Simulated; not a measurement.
# BaCS3 (built on the sites of a database entry of BaCO3): phonons and vibrational spectra, part 3 of 3

Aim: the vibrations of BaCS3 (built on the sites of a database entry of BaCO3), their spectra, and whether the structure is stable.

DFT PBEsol, scalar-relativistic, plane waves, PAW.

So far. Step 4 (Tight relaxation): The largest force component left is 0.69 meV/Å and the pressure is -0.001 GPa, within the tolerances set. The cell now holds 22.15 Å³/atom. Step 5 (Linear response at the zone centre): Before it was imposed, the acoustic sum rule was missed by 5.3e-5 eV/Å² and the charge sum rule by 0.0019 e. Small misses are needed for a sound result but don't prove that mesh and cutoff are converged. The relaxed cell has a = 6.478, c = 9.141 Å (conventional setting).

The structure was built from a prototype and need not be the compound's stable phase.

### Step 6. The dispersion

Stability and thermal properties need the whole zone. Linear response on a 2×2×2 q mesh gives force constants as far as a supercell of that size would, and the tensors from the zone-centre run are typed in so that the long-range dipole term is interpolated apart.

Input file input.yaml:

```yaml
crystal:
  lattice:
    - [3.2391003176, 1.8700954403, 3.0470884048]
    - [-3.2391003176, 1.8700954403, 3.0470884048]
    - [0.0, -3.7401908806, 3.0470884048]
  atoms:
    - { symbol: Ba, position: [0.1057154144, 0.1057154144, 0.1057154144] }
    - { symbol: C, position: [0.4513926755, 0.4513926755, 0.4513926755] }
    - { symbol: S, position: [0.1386536028, 0.5961196436, 0.5961196436] }
    - { symbol: S, position: [0.5961196436, 0.1386536028, 0.5961196436] }
    - { symbol: S, position: [0.5961196436, 0.5961196436, 0.1386536028] }
kpoints:
  mp_grid: { grid: [6, 6, 6] }
hamiltonian:
  xc: pbesol
scf:
  occupations: { method: fixed }
output:
  eigenvalues: true
phonons:
  method: dfpt
  qmesh: [2, 2, 2]
  temperatures: { t_max: 1000, t_step: 50 }
  qpath:
    path:
      - [[0.0, 0.0, 0.0], [0.5, 0.5, 0.5], [0.58222208, 0.41777792, 0.5]]
      - [[0.5, -0.41777792, 0.41777792], [0.5, 0.0, 0.0], [0.0, 0.0, 0.0], [0.45888896, -0.45888896, 0.0]]
      - [[0.54111104, 0.0, 0.45888896], [0.5, 0.0, 0.5], [0.0, 0.0, 0.0]]
    npoints: 10
  non_analytic_term:
    high_frequency_dielectric_tensor: [[7.0137, 0.0, 0.0], [0.0, 7.0137, 0.0], [0.0, 0.0, 4.5434]]
    born_effective_charges:
      - { species: Ba, tensor: [[3.0521, 0.0, 0.0], [0.0, 3.0521, 0.0], [0.0, 0.0, 2.6794]] }
      - { species: C, tensor: [[2.8407, 0.0, 0.0], [0.0, 2.8407, 0.0], [0.0, 0.0, -0.963]] }
      - { species: S, tensor: [[-2.3214, -0.6186, 0.1614], [-0.6186, -1.6071, 0.0932], [0.2456, 0.1418, -0.5721]] }
      - { species: S, tensor: [[-2.3214, 0.6186, -0.1614], [0.6186, -1.6071, 0.0932], [-0.2456, 0.1418, -0.5721]] }
      - { species: S, tensor: [[-1.25, 0.0, 0.0], [0.0, -2.6786, -0.1863], [0.0, -0.2836, -0.5721]] }
    source: "zone-centre run at this cell"
```

Run with:

```
> dft run input.yaml --threads 8 --pin off --max-ram 14336MiB --backend cpu --events-out ev --progress --plain --runs-dir out
```

Numbers of over 12 decimals in the logs are rounded to 6 here.

The program printed:

```text
Warning: phonons: the dynamical matrix that this run interpolates holds no multipole term above the dipole-dipole one, and a site of this crystal is no centre of inversion, so its interpolated transverse optical and acoustic branches and sound speeds can stay off near Gamma, and the density of states and the thermodynamics with them. What a run solves at a wave vector of phonons.qpoints, Gamma apart, where the deck admits one, is free of this, and under fd what a larger phonons.supercell samples
[...]
Crystal: 5 atoms, lattice volume = 110.745 Å³
Basis set: ecut = 420 eV, 2165 PW (Γ), exchange–correlation on 72×72×72 points (8 copies of the dense FFT grid, shifted against one another)
Bands: 21, of which v1, the nominal top of the filled ones, is band 16 counted from 1 (15 counted from 0)
Symmetry: 6 space group operations
k-points: 32 of 216 (time reversal used)
[...]
SCF iter   1: F=—  HF=-8767.755930 eV  |F-HF|=—  |Δ(HF+E_count)|=         —  Δρ=5.03e-3  dr2=3.91e-2  ethr=1.77e-3  ⟨swp⟩=4.8  Hψ=3172  notcnv=0  defer=88
[...]
SCF iter  10: F=-8767.744773 eV  HF=-8767.744773 eV  |F-HF|=5.46e-12  |Δ(HF+E_count)|=  1.27e-11  Δρ=1.64e-8  dr2=4.43e-13  ethr=1.00e-12  ⟨swp⟩=11.6  Hψ=4950  notcnv=0
SCF 1 converged in 10 iterations: F = -8767.744773 eV  dr2 = 4.43e-13
[...]
DFPT response loops at q = (0, 0, 0) (fractional): preconditioner auto → Resta (q_TF=auto, 2.218 Å⁻¹)  ε∞=9.3 (no band partly filled); β = 1.00, the filter's whole step (`scf.mixing.beta` (0.50) is not read by the response loops at its default; to damp them type it under 1.00, their step now; it binds the ground state too); Broyden in place of MSR1
[...]
SCF converged after 10 iterations
Free energy (F): -8767.744773 eV
[...]
Internal energy: -8767.744773 eV  (E = F + TS)
E sigma→0 (E₀):  -8767.744773 eV
Fermi energy:    6.738064 eV
[...]
--- Band table (eV; the first three rows and the last of 32) ---
  k-point 0: bands = [... 12 lower, 4.3965, 5.7166, 5.7166, 5.9799, 8.1980, 9.1461, 9.1461, 9.2093, ... 1 higher]
  k-point 1: bands = [... 12 lower, 4.4656, 5.4588, 5.5089, 5.8011, 8.2092, 9.3047, 9.5209, 9.5866, ... 1 higher]
  k-point 2: bands = [... 12 lower, 4.3327, 5.2011, 5.2073, 5.4512, 8.3919, 9.7316, 10.3059, 10.5838, ... 1 higher]
  k-point 31: bands = [... 12 lower, 4.8288, 6.2056, 6.2056, 6.7381, 7.4291, 9.3914, 10.9079, 10.9079, ... 1 higher]
--- Phonons (Γ-DFPT): 6 representative perturbations + reference (Σ response iterations 18) ---
  ASR residual: 1.946e-5 → 0.000e0 eV/Å²; symmetrization residual: 1.301e-6 eV/Å²
  ASR residual per site (eV/Å²): 4.04e-6 3.29e-6 1.89e-5 1.89e-5 1.95e-5
[...]
--- Phonons (arbitrary-q DFPT): 4 irreducible q on the 2×2×2 mesh ---
  q = [0.0000, 0.0000, 0.0000] (star 1, of the zone-centre solve; hermiticity 8.57e-8, symmetrization 6.47e-10): -0.00 -0.00 -0.00 54.47 107.61 107.61 123.20 123.20 129.47 300.90 300.90 489.26 524.55 906.23 906.23
  q = [0.0000, 0.0000, -0.5000] (star 3, 12 solved perturbations in 948 linear systems a pass and spin channel, the states on 112 of 216 k-point pairs; hermiticity 6.76e-8, symmetrization 2.37e-14): 41.12 41.41 77.31 91.62 105.10 111.83 128.26 141.08 156.56 295.25 311.81 486.15 518.52 891.90 934.21
[...]
sum rule: each row above includes the acoustic sum rule's correction from the zone centre's row sums; it moved no ω² by more than (0.42 cm⁻¹)²
  mesh force constants: q→R imaginary residual 0.00e0; ASR residual 1.946e-5 → 0.000e0 eV/Å²; symmetrization residual 4.263e-14 eV/Å²
  interpolated dispersion: 74 rows × 15 modes
  density of states and harmonic sums: on the 14×14×14 q-mesh, interpolated from the force constants of a 2×2×2 supercell (with the dipole–dipole term of supplied tensors)
  largest difference from the sums on the solved wave vectors: F 1.20e-1 eV, S 1.57e-4 and C_V 3.74e-5 eV/K
  zero-point energy: 0.267076 eV/cell   skipped modes (ω ≤ 0): 70, of them read as no rigid motion or as one in doubt: 67 (1.895e-1 modes/cell left out, lowest -54.93 cm⁻¹)   left out of the sums: 1.27e-2 of the cell's modes: C_V's classical limit lies that fraction below 3 k_B per atom; for a crystal, a wire or a layer, F and S can be off by more, and a phonons.interpolated_qmesh denser along its periods is the remedy for the sampling
```

It took 2.3 min on 8 threads of Arm Neoverse N1, shared host; peak memory 1.1 GiB.

Numbers from this step:

- sum-rule residual before enforcement: 1.95e-5 eV/Å²
- lowest frequency on the path: -54.93 cm⁻¹
- highest frequency on the path or at a solved wavevector: 942.6 cm⁻¹
- lowest mode on the q mesh (acoustic modes at Γ apart): -54.93 cm⁻¹

Frequencies (cm⁻¹) solved at each irreducible wavevector; negative means imaginary. Frequencies by wavevector, by row:

```csv
q in reciprocal lattice units,star,mode 1,mode 2,mode 3,mode 4,mode 13,mode 14,mode 15
0 0 0,1,0,0,0,54.5,524.5,906.2,906.2
0 0 -0.5,3,41.1,41.4,77.3,91.6,518.5,891.9,934.2
0 -0.5 -0.5,3,35.2,47.3,67.3,83.1,517.4,921.5,923.2
-0.5 -0.5 -0.5,1,-54.9,-54.9,49,80,522.6,942.6,942.6
```

Interpolated from a 2×2×2 q mesh, with the LO-TO term (at Γ the limit along the path; where Γ stands inside the path, tables give the limit on arrival). Phonon branches along the path, in cm⁻¹:

```csv
point,branch 1,branch 2,branch 3,branch 4,branch 12,branch 13,branch 14,branch 15
Γ,0,0,0,108,492,528,906,906
halfway,29,29,58,94,494,526,923,923
T,-55,-55,49,80,498,523,943,943
halfway,-54,-51,49,80,498,522,942,942
H2,-51,-40,49,80,497,522,939,940
jump to H0,-51,-40,49,80,497,522,939,940
halfway,42,53,71,84,488,517,915,925
L,41,41,77,92,486,518,892,934
halfway,27,32,66,72,488,522,899,934
Γ,0,0,0,64,490,525,906,934
halfway,21,54,68,77,486,519,901,930
S0,36,48,69,83,489,517,920,924
jump to S2,36,48,69,83,489,517,920,924
halfway,36,48,68,83,489,517,921,923
F,35,47,67,83,489,517,922,923
halfway,43,43,67,89,490,522,914,921
Γ,0,0,0,77,490,526,906,924
```

Tetrahedra on a 14×14×14 mesh, mean over bins of 10 cm-1. Interpolated from a 2×2×2 q mesh. The phonon density of states by wavenumber; read off at these points:

```
wavenumber (cm⁻¹)  phonon density of states (1/cm⁻¹/cell)
              -55                                  6.9e-4
              -25                                 0.00356
               -5                                 0.00308
               25                                  0.0222
               45                                  0.0704
               55                                  0.0398
               85                                  0.0651
              105                                  0.0553
              125                                  0.0968
              135                                  0.0430
              145                                   0.108
              165                                       0
              185                                       0
              215                                       0
              245                                       0
              265                                       0
              295                                  0.0916
              325                                       0
              355                                       0
              375                                       0
              405                                       0
              435                                       0
              455                                       0
              485                                  0.0654
              515                                  0.0645
              535                                       0
              565                                       0
              595                                       0
              625                                       0
              645                                       0
              675                                       0
              705                                       0
              725                                       0
              755                                       0
              785                                       0
              805                                       0
              835                                       0
              865                                       0
              895                                  0.0113
              915                                  0.0307
              925                                  0.0717
              945                                 0.00131
```

The partial phonon density of states has structure finer than the step of the table below, so its rows give means over 25 cm⁻¹, whole bins alone (the curve runs from -63.6 to 980 cm⁻¹). Peaks (cm⁻¹: height): Ba 41.5: 0.0427, 87.4: 0.0304; C 487.9: 0.0366, 927.8: 0.0494; S 120.2: 0.0723, 304.1: 0.0654, 520.7: 0.0415, 927.8: 0.0103.

Phonopy on the run's constants, 13x13x13 mesh, Gaussian sigma 7.5 cm-1. Interpolated from a 2×2×2 q mesh. Table of partial phonon density of states by wavenumber; means over each step; values in 1/cm⁻¹/cell:

| wavenumber (cm⁻¹) | Ba | C | S |
| --- | --- | --- | --- |
| -50 | 6.5e-4 | 1.1e-4 | 0.00170 |
| -25 | 0.00116 | 1.6e-4 | 0.00261 |
| 0 | 0.00161 | 1.5e-4 | 0.00196 |
| 25 | 0.0176 | 8.8e-4 | 0.0115 |
| 50 | 0.0353 | 0.00115 | 0.0172 |
| 75 | 0.0274 | 0.00127 | 0.0276 |
| 100 | 0.0228 | 0.00230 | 0.0386 |
| 125 | 0.00779 | 0.00468 | 0.0672 |
| 150 | 0.00481 | 0.00282 | 0.0539 |
| 175 | 3.9e-4 | 7.8e-5 | 0.00451 |
| 200 | 0 | 0 | 1.0e-6 |
| 225 | 0 | 0 | 0 |
| 250 | 0 | 0 | 8.8e-7 |
| 275 | 2.5e-5 | 3.3e-4 | 0.00629 |
| 300 | 2.3e-4 | 0.00263 | 0.0532 |
| 325 | 4.4e-5 | 7.9e-4 | 0.0164 |
| 350 | 0 | 1.2e-6 | 2.6e-5 |
| 375 | 0 | 0 | 0 |
| 400 | 0 | 0 | 0 |
| 425 | 0 | 0 | 0 |
| 450 | 0 | 2.6e-5 | 8.7e-6 |
| 475 | 1.6e-5 | 0.0122 | 0.00430 |
| 500 | 2.3e-5 | 0.0184 | 0.0133 |
| 525 | 2.6e-6 | 0.00568 | 0.0252 |
| 550 | 0 | 1.7e-4 | 7.0e-4 |
| 575 | 0 | 0 | 0 |
| 600 | 0 | 0 | 0 |
| 625 | 0 | 0 | 0 |
| 650 | 0 | 0 | 0 |
| 675 | 0 | 0 | 0 |
| 700 | 0 | 0 | 0 |
| 725 | 0 | 0 | 0 |
| 750 | 0 | 0 | 0 |
| 775 | 0 | 0 | 0 |
| 800 | 0 | 0 | 0 |
| 825 | 0 | 0 | 0 |
| 850 | 0 | 8.0e-8 | 0 |
| 875 | 0 | 7.8e-4 | 1.6e-4 |
| 900 | 8.8e-7 | 0.0180 | 0.00373 |
| 925 | 1.4e-5 | 0.0395 | 0.00824 |
| 950 | 3.4e-6 | 0.00795 | 0.00166 |

Symmetry leaves 4 wavevectors to solve. The lowest mode among them, the acoustic zeros apart, lies at q = (-0.5, -0.5, -0.5) and is imaginary, 54.9i cm⁻¹, so the energy falls along it.

### Step 7. Isotope substitution, element Ba, natural mass 137.327 amu

An isotope changes the mass and not the force constants, so no new electronic calculation is needed; the shifts show which modes move this element.

The same force constants with the mass of Ba changed from 137.327 to 133.905 u (phonopy, no LO-TO term). Both lists are sorted by frequency; levels can cross, so a row need not hold one and the same mode. Modes under 3 cm⁻¹ are left out. Isotope shifts, by row, the first 40 of 57 rows:

```csv
q,rank,natural mass (cm⁻¹),changed mass (cm⁻¹)
0 0 0,4,54.47,54.77
0 0 0,5,107.6,108.1
0 0 0,6,107.6,108.1
0 0 0,7,123.2,123.3
0 0 0,8,123.2,123.3
0 0 0,9,129.5,129.5
0 0 0,10,300.9,300.9
0 0 0,11,300.9,300.9
0 0 0,12,489.3,489.3
0 0 0,13,524.5,524.5
0 0 0,14,906.2,906.2
0 0 0,15,906.2,906.2
0 0 -0.5,1,41.12,41.62
0 0 -0.5,2,41.41,41.74
0 0 -0.5,3,77.31,77.39
0 0 -0.5,4,91.62,91.89
0 0 -0.5,5,105.1,105.5
0 0 -0.5,6,111.8,112.8
0 0 -0.5,7,128.3,128.3
0 0 -0.5,8,141.1,141.1
0 0 -0.5,9,156.6,156.7
0 0 -0.5,10,295.2,295.3
0 0 -0.5,11,311.8,311.8
0 0 -0.5,12,486.1,486.1
0 0 -0.5,13,518.5,518.5
0 0 -0.5,14,891.9,891.9
0 0 -0.5,15,934.2,934.2
0 -0.5 -0.5,1,35.17,35.21
0 -0.5 -0.5,2,47.3,47.89
0 -0.5 -0.5,3,67.27,67.83
0 -0.5 -0.5,4,83.11,83.94
0 -0.5 -0.5,5,111.8,112.1
0 -0.5 -0.5,6,112.8,112.9
0 -0.5 -0.5,7,117.1,117.3
0 -0.5 -0.5,8,151.4,151.4
0 -0.5 -0.5,9,152.5,152.7
0 -0.5 -0.5,10,291.4,291.4
0 -0.5 -0.5,11,316.4,316.4
0 -0.5 -0.5,12,489.4,489.4
0 -0.5 -0.5,13,517.4,517.4
```

A mode of this element alone would shift by +1.27 %. The highest zone-centre frequency without the field goes from 906.2 to 906.2 cm⁻¹ (+0.0 %). The product of the frequency ratios over all optical modes at Γ is 1.017; the product rule, (m/m′)^(3k/2) (M′/M)^(3/2) with k = 1 such atoms and M the mass of the cell, gives 1.017.

### Step 8. Another isotope, element C, natural mass 12.011 amu

The same for C, from 12.01 to 13.00 u.

The same force constants with the mass of C changed from 12.011 to 13.003 u (phonopy, no LO-TO term). Both lists are sorted by frequency; levels can cross, so a row need not hold one and the same mode. Modes under 3 cm⁻¹ are left out. Isotope shifts, by row, the first 40 of 57 rows:

```csv
q,rank,natural mass (cm⁻¹),changed mass (cm⁻¹)
0 0 0,4,54.47,54.36
0 0 0,5,107.6,107.3
0 0 0,6,107.6,107.3
0 0 0,7,123.2,123.1
0 0 0,8,123.2,123.1
0 0 0,9,129.5,129.5
0 0 0,10,300.9,300.4
0 0 0,11,300.9,300.4
0 0 0,12,489.3,474.6
0 0 0,13,524.5,521.9
0 0 0,14,906.2,877
0 0 0,15,906.2,877
0 0 -0.5,1,41.12,41.11
0 0 -0.5,2,41.41,41.36
0 0 -0.5,3,77.31,77.14
0 0 -0.5,4,91.62,91.47
0 0 -0.5,5,105.1,104.8
0 0 -0.5,6,111.8,111.8
0 0 -0.5,7,128.3,128.2
0 0 -0.5,8,141.1,140.4
0 0 -0.5,9,156.6,156.6
0 0 -0.5,10,295.2,294.6
0 0 -0.5,11,311.8,311.2
0 0 -0.5,12,486.1,470.9
0 0 -0.5,13,518.5,516.4
0 0 -0.5,14,891.9,863.3
0 0 -0.5,15,934.2,904.4
0 -0.5 -0.5,1,35.17,35.13
0 -0.5 -0.5,2,47.3,47.29
0 -0.5 -0.5,3,67.27,67.25
0 -0.5 -0.5,4,83.11,83.09
0 -0.5 -0.5,5,111.8,111.7
0 -0.5 -0.5,6,112.8,112.4
0 -0.5 -0.5,7,117.1,116.7
0 -0.5 -0.5,8,151.4,150.9
0 -0.5 -0.5,9,152.5,152.5
0 -0.5 -0.5,10,291.4,290.8
0 -0.5 -0.5,11,316.4,315.8
0 -0.5 -0.5,12,489.4,474
0 -0.5 -0.5,13,517.4,515.2
```

A mode of this element alone would shift by -3.89 %. The highest zone-centre frequency without the field goes from 906.2 to 877.0 cm⁻¹ (-3.2 %). The product of the frequency ratios over all optical modes at Γ is 0.893; the product rule, (m/m′)^(3k/2) (M′/M)^(3/2) with k = 1 such atoms and M the mass of the cell, gives 0.893.

### Step 9. Another isotope, element S, natural mass 32.06 amu

The same for S, from 32.06 to 33.97 u.

A mode of this element alone would shift by -2.85 %. The highest zone-centre frequency without the field goes from 906.2 to 901.9 cm⁻¹ (-0.5 %). The product of the frequency ratios over all optical modes at Γ is 0.798; the product rule, (m/m′)^(3k/2) (M′/M)^(3/2) with k = 3 such atoms and M the mass of the cell, gives 0.798.

### Step 10. Outcome

```
space group after relaxation (within 0.01 Å)            : R3m
volume per atom                                         : 22.1 Å³
gap on the k-mesh                                       : 0.691 eV
highest optical mode at the zone centre (no LO-TO term) : 906 cm⁻¹
top of the zone-centre spectrum with the field          : 941 cm⁻¹
lowest optical zone-centre mode                         : 54.5 cm⁻¹
mean high-frequency dielectric constant                 : 6.19
mean static dielectric constant                         : 16.1
largest Born charge (third of the trace)                : 2.93 e
lowest mode on the q mesh (acoustic modes at Γ apart)   : -54.9 cm⁻¹
highest frequency on the path or at a solved wavevector : 943 cm⁻¹
imaginary modes on the 2×2×2 q mesh                     : yes
```

Modes are clearly imaginary (beyond 10i cm⁻¹) at 1 of the 4 irreducible wavevectors, most at q = (-0.5, -0.5, -0.5) (54.9i cm⁻¹), so this structure is not a minimum of the energy. Without the field, the optical modes at Γ span 54 to 906 cm⁻¹. The highest mode in this list at Γ, 906.2 cm⁻¹, is mostly motion of C (83 % of the kinetic energy). With the macroscopic field of the longitudinal modes the top of the zone-centre spectrum lies at 941 cm⁻¹, against 906 cm⁻¹ without it. Lattice motion raises the mean dielectric constant from 6.190 to 16.09. The strongest infrared line is at 906 cm⁻¹. Averaged over orientations, the strongest Raman line at 532 nm and 300 K is at 123 cm⁻¹, among the modes without the field; their longitudinal partners can be Raman active too. The tensors are the static, non-resonant ones, while 532 nm light (2.33 eV) lies above the computed gap. With the field response the log warns that the k mesh is coarse for the force constants too, so the frequencies may not be converged. The program warns that the interpolation holds no quadrupole term, so branches close to Γ can be off in this crystal. Spin-orbit coupling is left out, which can matter for the heavy elements here. The starting cell was built on a prototype and not taken from a measurement, so the phase need not exist. These are harmonic frequencies at zero temperature: anharmonic shifts, linewidths and thermal expansion are left out.

[Logs are printed without paths, hosts, clocks, repeated set-up lines and the standing remarks that a program may print on its own settings, such as how far it seeks lower states.]

[Hosts, paths, dates, database ids (printed as entryN), source tags and the programs' standing remarks are cut or masked in the printed files.]
